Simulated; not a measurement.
# ZrN/AlN/Zr: conductance against the thickness of the layer, part 2 of 3

Wanted: T(E), the conductance and its decay constant for ZrN/AlN/Zr. The lower electrode is ZrN rock salt(111), the upper one Zr hcp(0001); the barrier is AlN wurtzite(0001) (whole bilayers). In the first transport cell, after relaxation, the nearest pair of electrode and barrier is Zr–N at 2.17 Å, along the normal, at the lower face and Zr–N at 2.87 Å, along the normal, at the upper one. All share a net of side 3.253 Å, which strains the lower electrode by +0.0 %, the upper one by +0.7 % and the barrier by +3.9 %, against typed lattice constants near PBE's. The first steps treat the bulk electrodes alone.

PBE DFT, plane waves, PAW files (the session's first sound run).

So far, transmission at the Fermi level (a spin, zone mean): step 5 (T(E) of the junction) 0.00126. Also channels of the lower lead: step 5 1.38.

## 6. Conductance on a fine mesh, atomic planes in the barrier 4, gap between the electrodes 7.45 Å

System of this step: ZrN/AlN/Zr. The cell holds 30 atoms: 19 Zr, 9 N and 2 Al. Its edges and angles: a = 3.253 Å, b = 3.253 Å, c = 65.547 Å, α = 90.0°, β = 90.0°, γ = 120.0°. Regions: left electrode, 15 atoms (8 Zr and 7 N); barrier, 4 atoms (2 N and 2 Al); right electrode, 11 atoms (11 Zr). Vacuum lies along c.

The conductance needs T(E) within ten thermal energies of the Fermi level, on steps under 1.5 kT, and a finer mesh (30×30), since the current can rest on few wavevectors.

Contents of input.yaml:

```yaml
crystal:
  lattice:
    - [3.253, 0.0, 0.0]
    - [-1.6265, 2.8171806385, 0.0]
    - [0.0, 0.0, 65.5472121676]
  atoms:
    - { symbol: Zr, position: [0.33333333, 0.66666667, 0.1067932528] }
    - { symbol: "N", position: [0.66666667, 0.33333333, 0.127007904] }
    - { symbol: Zr, position: [0.0, 0.0, 0.1472225552] }
    - { symbol: "N", position: [0.33333333, 0.66666667, 0.1674372064] }
    - { symbol: Zr, position: [0.66666667, 0.33333333, 0.1876518576] }
    - { symbol: "N", position: [0.0, 0.0, 0.2078665087] }
    - { symbol: Zr, position: [0.33333333, 0.66666667, 0.2280811599] }
    - { symbol: "N", position: [0.66666667, 0.33333333, 0.2482958111] }
    - { symbol: Zr, position: [0.0, 0.0, 0.2685104623] }
    - { symbol: "N", position: [0.33333333, 0.66666667, 0.2887251135] }
    - { symbol: Zr, position: [0.66666667, 0.33333333, 0.3089397647] }
    - { symbol: "N", position: [0.0, 0.0, 0.3291544159] }
    - { symbol: Zr, position: [0.33333333, 0.66666667, 0.3493690671] }
    - { symbol: "N", position: [0.66666667, 0.33333333, 0.3695837183] }
    - { symbol: Zr, position: [0.0, 0.0, 0.3868325137] }
    - { symbol: "N", position: [0.0, 0.0, 0.4199720682] }
    - { symbol: Al, position: [0.33333333, 0.66666667, 0.4272902827] }
    - { symbol: "N", position: [0.33333333, 0.66666667, 0.4566167782] }
    - { symbol: Al, position: [0.0, 0.0, 0.4648893867] }
    - { symbol: Zr, position: [0.33333333, 0.66666667, 0.5004719248] }
    - { symbol: Zr, position: [0.0, 0.0, 0.5396831219] }
    - { symbol: Zr, position: [0.33333333, 0.66666667, 0.5789635247] }
    - { symbol: Zr, position: [0.0, 0.0, 0.6182439275] }
    - { symbol: Zr, position: [0.33333333, 0.66666667, 0.6575243303] }
    - { symbol: Zr, position: [0.0, 0.0, 0.6968047331] }
    - { symbol: Zr, position: [0.33333333, 0.66666667, 0.7360851359] }
    - { symbol: Zr, position: [0.0, 0.0, 0.7753655388] }
    - { symbol: Zr, position: [0.33333333, 0.66666667, 0.8146459416] }
    - { symbol: Zr, position: [0.0, 0.0, 0.8539263444] }
    - { symbol: Zr, position: [0.33333333, 0.66666667, 0.8932067472] }
kpoints:
  mp_grid: { grid: [12, 12, 1] }
scf:
  occupations: { method: fermi_dirac, width: 0.1 }
  max_iter: 150
hamiltonian:
  xc: pbe
output:
  transmission:
    kmesh: [30, 30]
    e_range: [-0.26, 0.27]
    de: 0.0375
    leads: [[6, 8], [24, 26]]
```

The run is started by

```console
dft run input.yaml --threads 4 --pin off --max-ram 12288MiB --backend cpu --events-out ev --progress --plain --runs-dir out
```

The job ended after 4.5 min (4 threads of Intel Xeon Platinum 8375C at 2.90GHz (Ice Lake), shared host; peak memory 3 GiB; 13 min of CPU time).

This step gave:

| Property | Result |
| --- | --- |
| free energy | -84050.8865 eV |
| Fermi energy | 11.39 eV |
| transmission at the Fermi level (a spin, zone mean) | 0.03897 |
| channels of the lower lead | 1.353 |
| channels of the upper lead | 0.6578 |
| potential step in the lower lead | 27 meV |
| ballistic conductance of the lower lead | 1.15e15 S/m² |
| potential step in the upper lead | 22.3 meV |
| ballistic conductance of the upper lead | 5.66e14 S/m² |
| junction conductance | 3.59e13 S/m² |
| error estimates by source, in the log's order | 0.6, 0.6, 14.6, 43.5, 20.3 % |
| resistance-area product beyond the leads | 0.02654 Ω um² |

One spin. The transmission, zone mean by energy, zero at the Fermi level:

| energy (eV) | transmission, zone mean |
| --- | --- |
| -0.260 | 0.0175 |
| -0.223 | 0.0153 |
| -0.185 | 0.0170 |
| -0.147 | 0.0231 |
| -0.110 | 0.0275 |
| -0.072 | 0.0345 |
| -0.035 | 0.0357 |
| 0.003 | 0.0390 |
| 0.040 | 0.0511 |
| 0.077 | 0.0579 |
| 0.115 | 0.0649 |
| 0.152 | 0.0719 |
| 0.190 | 0.0809 |
| 0.228 | 0.0805 |
| 0.265 | 0.100 |

One spin. Table of open channels, zone mean by energy, zero at the Fermi level:

```
energy (eV)  lower lead  upper lead
     -0.260        1.24       0.437
     -0.223        1.26       0.453
     -0.185        1.29       0.447
     -0.147        1.29       0.527
     -0.110         1.3       0.547
     -0.072        1.32       0.587
     -0.035        1.36       0.633
      0.003        1.35       0.658
      0.040        1.38       0.698
      0.077        1.42       0.793
      0.115        1.44        0.88
      0.152        1.43        0.94
      0.190        1.47        1.14
      0.228        1.48        1.18
      0.265        1.49        1.24
```

Transmission over k1 and k2. At 0.0025 eV from the Fermi level.

Values, 12 rows by 16 columns, each cell a mean:
```
0.000 0.000 0.000 0.003 0.013 0.004 0.000 0.000 0.000 0.000 0.024 0.093 0.207 0.144 0.044 0.006
0.019 0.000 0.000 0.000 0.000 0.000 0.000 0.000 0.000 0.000 0.027 0.073 0.068 0.017 0.056 0.076
0.076 0.001 0.000 0.000 0.000 0.000 0.000 0.000 0.000 0.000 0.000 0.081 0.193 0.102 0.061 0.249
0.074 0.001 0.000 0.000 0.000 0.008 0.006 0.007 0.007 0.000 0.000 0.002 0.042 0.100 0.058 0.098
0.000 0.000 0.000 0.000 0.000 0.019 0.124 0.286 0.137 0.031 0.000 0.000 0.000 0.000 0.000 0.000
0.000 0.000 0.000 0.000 0.000 0.024 0.175 0.403 0.232 0.261 0.023 0.003 0.000 0.000 0.000 0.000
0.000 0.000 0.000 0.000 0.000 0.001 0.038 0.302 0.312 0.425 0.106 0.003 0.000 0.000 0.000 0.000
0.033 0.027 0.032 0.007 0.000 0.000 0.000 0.016 0.065 0.103 0.033 0.005 0.000 0.000 0.000 0.000
0.150 0.105 0.070 0.169 0.042 0.002 0.000 0.000 0.000 0.000 0.000 0.000 0.000 0.000 0.000 0.018
0.147 0.169 0.023 0.097 0.167 0.057 0.000 0.000 0.000 0.000 0.000 0.000 0.000 0.000 0.000 0.003
0.015 0.047 0.055 0.085 0.075 0.055 0.000 0.000 0.000 0.000 0.000 0.000 0.000 0.000 0.000 0.000
0.000 0.005 0.057 0.190 0.156 0.082 0.000 0.000 0.000 0.000 0.012 0.064 0.055 0.041 0.000 0.000
```
Columns: k1 (b1) from -0.5 to 0.467; rows upwards: k2 (b2) from -0.5 to 0.467.

G = 3.6e13 S/m² (1/G = 0.0279 Ω µm²). The largest error estimate is 44 %, from the leads' potential steps. In the worse lead the potential repeats within 27 meV, which the program flags as too much for a lead, so G carries that doubt. By hand, Landauer's formula with T at one energy: G = (e²/h) ΣT / A = 3.874e-5 S × 0.0779 / 9.164 Å² = 3.3e13 S/m², with T summed over both spins. The printed value averages T over the Fermi window and is 1.1 times this.

## 7. Conductance on a fine mesh, 34 atoms

System of this step: ZrN/AlN/Zr. The cell holds 34 atoms: 19 Zr, 11 N and 4 Al. Cell: a = 3.253 Å, b = 3.253 Å, c = 70.438 Å, α = 90.0°, β = 90.0°, γ = 120.0°. Regions: left electrode, 15 atoms (8 Zr and 7 N); barrier, 8 atoms (4 N and 4 Al); right electrode, 11 atoms (11 Zr). Vacuum lies along c.

Barrier layers are added or taken out in the middle, and the relaxed faces stay.

Contents of input.yaml:

```yaml
crystal:
  lattice:
    - [3.253, 0.0, 0.0]
    - [-1.6265, 2.8171806385, 0.0]
    - [0.0, 0.0, 70.4379615103]
  atoms:
    - { symbol: Zr, position: [0.33333333, 0.66666667, 0.0993782309] }
    - { symbol: "N", position: [0.66666667, 0.33333333, 0.1181893095] }
    - { symbol: Zr, position: [0.0, 0.0, 0.1370003881] }
    - { symbol: "N", position: [0.33333333, 0.66666667, 0.1558114667] }
    - { symbol: Zr, position: [0.66666667, 0.33333333, 0.1746225453] }
    - { symbol: "N", position: [0.0, 0.0, 0.1934336238] }
    - { symbol: Zr, position: [0.33333333, 0.66666667, 0.2122447024] }
    - { symbol: "N", position: [0.66666667, 0.33333333, 0.231055781] }
    - { symbol: Zr, position: [0.0, 0.0, 0.2498668596] }
    - { symbol: "N", position: [0.33333333, 0.66666667, 0.2686779382] }
    - { symbol: Zr, position: [0.66666667, 0.33333333, 0.2874890168] }
    - { symbol: "N", position: [0.0, 0.0, 0.3063000954] }
    - { symbol: Zr, position: [0.33333333, 0.66666667, 0.325111174] }
    - { symbol: "N", position: [0.66666667, 0.33333333, 0.3439222526] }
    - { symbol: Zr, position: [0.0, 0.0, 0.359973405] }
    - { symbol: "N", position: [0.0, 0.0, 0.3908119665] }
    - { symbol: Al, position: [0.33333333, 0.66666667, 0.3976220523] }
    - { symbol: "N", position: [0.33333333, 0.66666667, 0.4249123086] }
    - { symbol: Al, position: [0.0, 0.0, 0.4322753586] }
    - { symbol: "N", position: [0.0, 0.0, 0.4596077151] }
    - { symbol: Al, position: [0.33333333, 0.66666667, 0.4670467985] }
    - { symbol: "N", position: [0.33333333, 0.66666667, 0.4943457397] }
    - { symbol: Al, position: [0.0, 0.0, 0.5020439526] }
    - { symbol: Zr, position: [0.33333333, 0.66666667, 0.535155873] }
    - { symbol: Zr, position: [0.0, 0.0, 0.5716445021] }
    - { symbol: Zr, position: [0.33333333, 0.66666667, 0.6081975318] }
    - { symbol: Zr, position: [0.0, 0.0, 0.6447505614] }
    - { symbol: Zr, position: [0.33333333, 0.66666667, 0.6813035911] }
    - { symbol: Zr, position: [0.0, 0.0, 0.7178566208] }
    - { symbol: Zr, position: [0.33333333, 0.66666667, 0.7544096505] }
    - { symbol: Zr, position: [0.0, 0.0, 0.7909626801] }
    - { symbol: Zr, position: [0.33333333, 0.66666667, 0.8275157098] }
    - { symbol: Zr, position: [0.0, 0.0, 0.8640687395] }
    - { symbol: Zr, position: [0.33333333, 0.66666667, 0.9006217691] }
kpoints:
  mp_grid: { grid: [12, 12, 1] }
scf:
  occupations: { method: fermi_dirac, width: 0.1 }
  max_iter: 150
hamiltonian:
  xc: pbe
output:
  transmission:
    kmesh: [30, 30]
    e_range: [-0.26, 0.27]
    de: 0.0375
    leads: [[6, 8], [28, 30]]
```

Run time: 5.2 min. Hardware: 4 threads; peak memory 3.3 GiB.

This step gave:

One spin. Table of transmission, zone mean by energy, zero at the Fermi level:

```
energy (eV)  transmission, zone mean
     -0.260                   2.0e-4
     -0.223                   2.7e-4
     -0.185                   4.1e-4
     -0.147                   6.7e-4
     -0.110                   8.8e-4
     -0.072                  0.00144
     -0.035                  0.00165
      0.003                  0.00173
      0.040                  0.00427
      0.077                  0.00407
      0.115                  0.00370
      0.152                  0.00347
      0.190                  0.00335
      0.228                  0.00337
      0.265                  0.00369
```

One spin. The open channels, zone mean by energy, zero at the Fermi level:

```csv
energy (eV),lower lead,upper lead
-0.260,1.24,0.437
-0.223,1.26,0.453
-0.185,1.29,0.447
-0.147,1.29,0.527
-0.110,1.3,0.547
-0.072,1.32,0.587
-0.035,1.36,0.633
0.003,1.35,0.658
0.040,1.38,0.698
0.077,1.43,0.793
0.115,1.44,0.88
0.152,1.43,0.94
0.190,1.47,1.14
0.228,1.48,1.18
0.265,1.49,1.24
```

Transmission over k1 and k2. At 0.0025 eV from the Fermi level.

Values in units of 1e-2, 12 rows by 16 columns, each cell a mean:
```
0.0 0.0 0.0 0.0 0.0 0.0 0.0 0.0 0.0 0.0 0.0 0.1 0.2 0.2 0.1 0.0
0.0 0.0 0.0 0.0 0.0 0.0 0.0 0.0 0.0 0.0 0.0 0.1 0.1 0.0 0.1 0.1
0.1 0.0 0.0 0.0 0.0 0.0 0.0 0.0 0.0 0.0 0.0 0.1 0.2 0.1 0.1 0.2
0.1 0.0 0.0 0.0 0.0 0.0 0.0 0.0 0.0 0.0 0.0 0.0 0.0 0.2 0.1 0.1
0.0 0.0 0.0 0.0 0.0 0.1 0.6 2.5 1.0 0.1 0.0 0.0 0.0 0.0 0.0 0.0
0.0 0.0 0.0 0.0 0.0 0.1 1.2 4.9 2.8 2.2 0.1 0.0 0.0 0.0 0.0 0.0
0.0 0.0 0.0 0.0 0.0 0.0 0.1 3.0 3.5 4.6 0.4 0.0 0.0 0.0 0.0 0.0
0.1 0.0 0.1 0.0 0.0 0.0 0.0 0.0 0.3 0.4 0.1 0.0 0.0 0.0 0.0 0.0
0.1 0.1 0.1 0.2 0.0 0.0 0.0 0.0 0.0 0.0 0.0 0.0 0.0 0.0 0.0 0.0
0.2 0.2 0.0 0.1 0.2 0.1 0.0 0.0 0.0 0.0 0.0 0.0 0.0 0.0 0.0 0.0
0.0 0.1 0.1 0.1 0.1 0.1 0.0 0.0 0.0 0.0 0.0 0.0 0.0 0.0 0.0 0.0
0.0 0.0 0.1 0.2 0.1 0.1 0.0 0.0 0.0 0.0 0.0 0.1 0.0 0.1 0.0 0.0
```
Columns: k1 (b1) from -0.5 to 0.467; rows upwards: k2 (b2) from -0.5 to 0.467.

G = 2.5e12 S/m² (1/G = 0.397 Ω µm²), 0.070 times the step before of this kind. The largest error estimate is 66 %, from the mesh across the current. In the worse lead the potential repeats within 28 meV, which the program flags as too much for a lead, so G carries that doubt.

## 8. Conductance, atomic planes in the barrier 12, gap between the electrodes 17.23 Å

System of this step: ZrN/AlN/Zr. The cell holds 38 atoms: 19 Zr, 13 N and 6 Al. Its edges and angles: a = 3.253 Å, b = 3.253 Å, c = 75.329 Å, α = 90.0°, β = 90.0°, γ = 120.0°. Regions: left electrode, 15 atoms (8 Zr and 7 N); barrier, 12 atoms (6 N and 6 Al); right electrode, 11 atoms (11 Zr). Vacuum lies along c.

Contents of input.yaml:

```yaml
crystal:
  lattice:
    - [3.253, 0.0, 0.0]
    - [-1.6265, 2.8171806385, 0.0]
    - [0.0, 0.0, 75.328710853]
  atoms:
    - { symbol: Zr, position: [0.33333333, 0.66666667, 0.092926056] }
    - { symbol: "N", position: [0.66666667, 0.33333333, 0.1105158171] }
    - { symbol: Zr, position: [0.0, 0.0, 0.1281055782] }
    - { symbol: "N", position: [0.33333333, 0.66666667, 0.1456953394] }
    - { symbol: Zr, position: [0.66666667, 0.33333333, 0.1632851005] }
    - { symbol: "N", position: [0.0, 0.0, 0.1808748616] }
    - { symbol: Zr, position: [0.33333333, 0.66666667, 0.1984646228] }
    - { symbol: "N", position: [0.66666667, 0.33333333, 0.2160543839] }
    - { symbol: Zr, position: [0.0, 0.0, 0.233644145] }
    - { symbol: "N", position: [0.33333333, 0.66666667, 0.2512339061] }
    - { symbol: Zr, position: [0.66666667, 0.33333333, 0.2688236673] }
    - { symbol: "N", position: [0.0, 0.0, 0.2864134284] }
    - { symbol: Zr, position: [0.33333333, 0.66666667, 0.3040031895] }
    - { symbol: "N", position: [0.66666667, 0.33333333, 0.3215929507] }
    - { symbol: Zr, position: [0.0, 0.0, 0.336601975] }
    - { symbol: "N", position: [0.0, 0.0, 0.3654383295] }
    - { symbol: Al, position: [0.33333333, 0.66666667, 0.3718062675] }
    - { symbol: "N", position: [0.33333333, 0.66666667, 0.397324692] }
    - { symbol: Al, position: [0.0, 0.0, 0.4042096927] }
    - { symbol: "N", position: [0.0, 0.0, 0.4297674841] }
    - { symbol: Al, position: [0.33333333, 0.66666667, 0.4367235818] }
    - { symbol: "N", position: [0.33333333, 0.66666667, 0.4622501273] }
    - { symbol: Al, position: [0.0, 0.0, 0.469135128] }
    - { symbol: "N", position: [0.0, 0.0, 0.4946929194] }
    - { symbol: Al, position: [0.33333333, 0.66666667, 0.5016490171] }
    - { symbol: "N", position: [0.33333333, 0.66666667, 0.5271755626] }
    - { symbol: Al, position: [0.0, 0.0, 0.5343739657] }
    - { symbol: Zr, position: [0.33333333, 0.66666667, 0.5653360803] }
    - { symbol: Zr, position: [0.0, 0.0, 0.5994556693] }
    - { symbol: Zr, position: [0.33333333, 0.66666667, 0.6336354776] }
    - { symbol: Zr, position: [0.0, 0.0, 0.6678152859] }
    - { symbol: Zr, position: [0.33333333, 0.66666667, 0.7019950942] }
    - { symbol: Zr, position: [0.0, 0.0, 0.7361749025] }
    - { symbol: Zr, position: [0.33333333, 0.66666667, 0.7703547108] }
    - { symbol: Zr, position: [0.0, 0.0, 0.8045345191] }
    - { symbol: Zr, position: [0.33333333, 0.66666667, 0.8387143274] }
    - { symbol: Zr, position: [0.0, 0.0, 0.8728941357] }
    - { symbol: Zr, position: [0.33333333, 0.66666667, 0.907073944] }
kpoints:
  mp_grid: { grid: [12, 12, 1] }
scf:
  occupations: { method: fermi_dirac, width: 0.1 }
  max_iter: 150
hamiltonian:
  xc: pbe
output:
  transmission:
    kmesh: [30, 30]
    e_range: [-0.26, 0.27]
    de: 0.0375
    leads: [[6, 8], [32, 34]]
```

Run time: 5.9 min. Hardware: 4 threads; peak memory 3.7 GiB.

One spin. Table of transmission, zone mean by energy, zero at the Fermi level:

```csv
energy (eV),"transmission, zone mean"
-0.260,2.8e-6
-0.223,7.6e-6
-0.185,1.6e-5
-0.147,2.6e-5
-0.110,4.1e-5
-0.072,8.3e-5
-0.035,1.1e-4
0.003,1.1e-4
0.040,3.9e-4
0.077,3.4e-4
0.115,2.9e-4
0.152,2.6e-4
0.190,2.3e-4
0.228,2.2e-4
0.265,2.1e-4
```

G = 2.4e11 S/m² (1/G = 4.25 Ω µm²), 0.093 times the step before of this kind. The largest error estimate is 104 %, from the mesh across the current. In the worse lead the potential repeats within 28 meV, which the program flags as too much for a lead, so G carries that doubt.

## 9. Conductance on a fine mesh, atomic planes in the barrier 16, gap between the electrodes 22.12 Å

System of this step: ZrN/AlN/Zr. The cell holds 42 atoms: 19 Zr, 15 N and 8 Al. Its edges and angles: a = 3.253 Å, b = 3.253 Å, c = 80.219 Å, α = 90.0°, β = 90.0°, γ = 120.0°. Regions: left electrode, 15 atoms (8 Zr and 7 N); barrier, 16 atoms (8 N and 8 Al); right electrode, 11 atoms (11 Zr). Vacuum lies along c.

Contents of input.yaml:

```yaml
crystal:
  lattice:
    - [3.253, 0.0, 0.0]
    - [-1.6265, 2.8171806385, 0.0]
    - [0.0, 0.0, 80.2194601956]
  atoms:
    - { symbol: Zr, position: [0.33333333, 0.66666667, 0.0872606221] }
    - { symbol: "N", position: [0.66666667, 0.33333333, 0.1037779862] }
    - { symbol: Zr, position: [0.0, 0.0, 0.1202953502] }
    - { symbol: "N", position: [0.33333333, 0.66666667, 0.1368127143] }
    - { symbol: Zr, position: [0.66666667, 0.33333333, 0.1533300784] }
    - { symbol: "N", position: [0.0, 0.0, 0.1698474425] }
    - { symbol: Zr, position: [0.33333333, 0.66666667, 0.1863648066] }
    - { symbol: "N", position: [0.66666667, 0.33333333, 0.2028821706] }
    - { symbol: Zr, position: [0.0, 0.0, 0.2193995347] }
    - { symbol: "N", position: [0.33333333, 0.66666667, 0.2359168988] }
    - { symbol: Zr, position: [0.66666667, 0.33333333, 0.2524342629] }
    - { symbol: "N", position: [0.0, 0.0, 0.268951627] }
    - { symbol: Zr, position: [0.33333333, 0.66666667, 0.285468991] }
    - { symbol: "N", position: [0.66666667, 0.33333333, 0.3019863551] }
    - { symbol: Zr, position: [0.0, 0.0, 0.3160803225] }
    - { symbol: "N", position: [0.0, 0.0, 0.3431586075] }
    - { symbol: Al, position: [0.33333333, 0.66666667, 0.3491383107] }
    - { symbol: "N", position: [0.33333333, 0.66666667, 0.3731009504] }
    - { symbol: Al, position: [0.0, 0.0, 0.3795661925] }
    - { symbol: "N", position: [0.0, 0.0, 0.403565799] }
    - { symbol: Al, position: [0.33333333, 0.66666667, 0.4100978034] }
    - { symbol: "N", position: [0.33333333, 0.66666667, 0.434068069] }
    - { symbol: Al, position: [0.0, 0.0, 0.440533311] }
    - { symbol: "N", position: [0.0, 0.0, 0.4645329176] }
    - { symbol: Al, position: [0.33333333, 0.66666667, 0.471064922] }
    - { symbol: "N", position: [0.33333333, 0.66666667, 0.4950351876] }
    - { symbol: Al, position: [0.0, 0.0, 0.5015004296] }
    - { symbol: "N", position: [0.0, 0.0, 0.5255000361] }
    - { symbol: Al, position: [0.33333333, 0.66666667, 0.5320320406] }
    - { symbol: "N", position: [0.33333333, 0.66666667, 0.5560023062] }
    - { symbol: Al, position: [0.0, 0.0, 0.5627618434] }
    - { symbol: Zr, position: [0.33333333, 0.66666667, 0.591836287] }
    - { symbol: Zr, position: [0.0, 0.0, 0.623875703] }
    - { symbol: Zr, position: [0.33333333, 0.66666667, 0.6559716668] }
    - { symbol: Zr, position: [0.0, 0.0, 0.6880676307] }
    - { symbol: Zr, position: [0.33333333, 0.66666667, 0.7201635946] }
    - { symbol: Zr, position: [0.0, 0.0, 0.7522595585] }
    - { symbol: Zr, position: [0.33333333, 0.66666667, 0.7843555224] }
    - { symbol: Zr, position: [0.0, 0.0, 0.8164514863] }
    - { symbol: Zr, position: [0.33333333, 0.66666667, 0.8485474501] }
    - { symbol: Zr, position: [0.0, 0.0, 0.880643414] }
    - { symbol: Zr, position: [0.33333333, 0.66666667, 0.9127393779] }
kpoints:
  mp_grid: { grid: [12, 12, 1] }
scf:
  occupations: { method: fermi_dirac, width: 0.1 }
  max_iter: 150
hamiltonian:
  xc: pbe
output:
  transmission:
    kmesh: [30, 30]
    e_range: [-0.26, 0.27]
    de: 0.0375
    leads: [[6, 8], [36, 38]]
```

Run time: 6.4 min. Hardware: 4 threads; peak memory 4.1 GiB; 19 min of CPU time.

G = 2.1e10 S/m² (1/G = 48.0 Ω µm²), 0.089 times the step before of this kind. The largest error estimate is 119 %, from the mesh across the current. In the worse lead the potential repeats within 28 meV, which the program flags as too much for a lead, so G carries that doubt.

(Part 2 of 3 ends here.)

[Logs are printed without paths, hosts, clocks, repeated set-up lines and the standing remarks that a program may print on its own settings, such as how far it seeks lower states.]

[Hosts, paths, dates, database ids (printed as entryN), source tags and the programs' standing remarks are cut or masked in the printed files.]
